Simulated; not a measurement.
# SbW (built on the sites of a database entry of MoP): vibrational entropy S against temperature, fitted and tested on a withheld row

System: SbW (built on the sites of a database entry of MoP), 1 W and 1 Sb in the cell, space group P-6m2. Cell as run: a = 3.513, b = 3.513, c = 3.627 Å, angles 90.0, 90.0, 120.0°, 2 atoms. From the study “Lattice dynamics of SbW (built on the sites of a database entry of MoP)”.

Method: DFT PBEsol, scalar-relativistic, plane waves, PAW. Settings shared by all rows: cutoff 420 eV, 12×12×10 k-mesh, 3×3×2 q-mesh, Methfessel-Paxton occupations, smearing width 0.15 eV. The program's warnings: eigensolver not converged. The q mesh stands for a supercell only 7.3 Å across, so branches between the solved wavevectors are rough. The phonon runs are without spin polarisation, although the cell has an odd electron count. Spin-orbit coupling is left out, which can matter for the heavy elements here. A phonon run warned that its eigensolver left some bands unconverged in a pass. The starting cell was built on a prototype and not taken from a measurement, so the phase need not exist. These are harmonic frequencies at zero temperature: anharmonic shifts, linewidths and thermal expansion are left out.

Harmonic thermodynamic functions per atom, from the density of states. Interpolated from a 3×3×2 q mesh, rough between the solved points.

Results; the value marked ? is withheld:

```tsv
temperature (K)	vibrational entropy S (J/mol-atom/K)
0	0.00
50	4.56
100	13.43
200	27.39
300	36.79
400	43.71
500	49.15
600	?
700	57.44
800	60.74
900	63.66
1000	66.28
```

**Question.** Choose a law, fit it, and give the withheld vibrational entropy S (temperature = 600 K).

**Law.** At high temperature the harmonic entropy is S = 3R [ln(T/θ₀) + 1] + b/T², with kθ₀ the geometric mean of ħω, so S − 3R ln T is a straight line in 1/T² (3R = 24.943 J/(mol K), T in K). Only rows from 300 K up are used. In symbols, S − 3R ln T = c0 + c1 (10⁴/T²), with vibrational entropy S in J/mol-atom/K.

**Fit.** Least squares on 7 rows: the means are 0.0388556 for 10⁴/T² and -105.869 for S − 3R ln T; the sums about the means are Sxx = 0.00819644 and Sxy = 0.0441726. So c1 = Sxy/Sxx = 5.3892 and c0 = -105.869 − c1 × 0.0388556 = -106.078.

```tsv
temperature (K)	10⁴/T²	S − 3R ln T	computed	fit	computed − fit
300	0.11111	-105.4817	36.79	36.793	-0.003
400	0.0625	-105.7375	43.71	43.706	0.004
500	0.04	-105.8635	49.15	49.151	-0.001
700	0.020408	-105.9662	57.44	57.438	0.002
800	0.015625	-105.9969	60.74	60.743	-0.003
900	0.012346	-106.0149	63.66	63.663	-0.003
1000	0.01	-106.0229	66.28	66.279	0.001
```

The intercept is 3R (1 − ln θ₀), so θ₀ = exp(1 − c0/3R) = 191 K, or 133 cm⁻¹.

**Prediction.** At temperature = 600 K, 10⁴/T² = 0.027778, the fit gives S − 3R ln T = -105.9283, so the law predicts 53.633 J/mol-atom/K. The computed value is 53.63 J/mol-atom/K, within one unit of its last digit of the prediction. The row lies between fitted rows, so this is an interpolation.

Measured cost: 4.8 min on 4 threads of Arm Neoverse V1, shared host (DFPT phonons, PBEsol, SbW, 2 atoms, k-mesh 12×12×10, cutoff 420 eV, q-mesh 3×3×2).

[Logs are printed without paths, hosts, clocks, repeated set-up lines and the standing remarks that a program may print on its own settings, such as how far it seeks lower states.]

[Hosts, paths, dates, database ids (printed as entryN), source tags and the programs' standing remarks are cut or masked in the printed files.]
